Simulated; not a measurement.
**Structural relaxation of random alloy of the diamond Si-Ge line, x = 0.125 (64 atoms)**

The cell holds 64 atoms: 56 Si and 8 Ge. Cell: a = 11.004 Å, b = 11.002 Å, c = 11.003 Å, α = 90.0°, β = 90.0°, γ = 90.0°. It derives from Si (diamond Si-Ge) and Ge, repeated 2×2×2. diamond Si-Ge: 64 atoms, 8 of 64 Si sites given to Ge at random, cell and internal coordinates interpolated linearly between the end members (Vegard's rule), displaced by a Gaussian of 0.02 Å. Lattice constants are starting values near those of PBE; then relaxed.

| Property | Result |
| --- | --- |
| method | Kohn-Sham DFT, PBE, PAW (set soft_2), plane waves (and 3 further levels or steps) |
| program | unnamed code |
| settings of one run | cutoff 420 eV, 2×2×2 k-mesh, Fermi-Dirac occupations, smearing width 0.025 eV, threads 4, repeats 1×1×1, PAW set soft 2 |
| cost | 7 runs, 15 min in all on 4 threads of Arm Neoverse V1, shared host (the runs of this entry) |
| notes | The highest filled and lowest empty levels differ by 0.596 eV (on the run’s k-points); a semilocal functional tends to put such gaps too low. The host structure and its lattice constant were typed by rule, without a check against the phase diagram. |
| energy change in the relaxation | -10.94 meV/atom |
| r.m.s. displacement | 0.042 Å |
| largest displacement | 0.075 Å |
| free energy per atom | -1093.1972 eV/atom |
| density | 2.685 g/cm³ |
| pressure | -0.003076 GPa |
| r.m.s. force component | 0.00319 eV/Å |
| spacing of highest filled and lowest empty level | 0.5964 eV |
| wall time of the 7 DFT runs | 15 min |

Relaxation lowers the energy by 10.9 meV/atom and moves atoms by 0.042 Å r.m.s.; the r.m.s. force component goes from 0.35 to 0.0032 eV/Å. Displacements are taken in the final cell, so they leave out its strain. By the final cutoffs no bond was broken or made. The cell shrank by 0.2 % in volume.

[Hosts, paths, dates, database ids (printed as entryN), source tags and the programs' standing remarks are cut or masked in the printed files.]
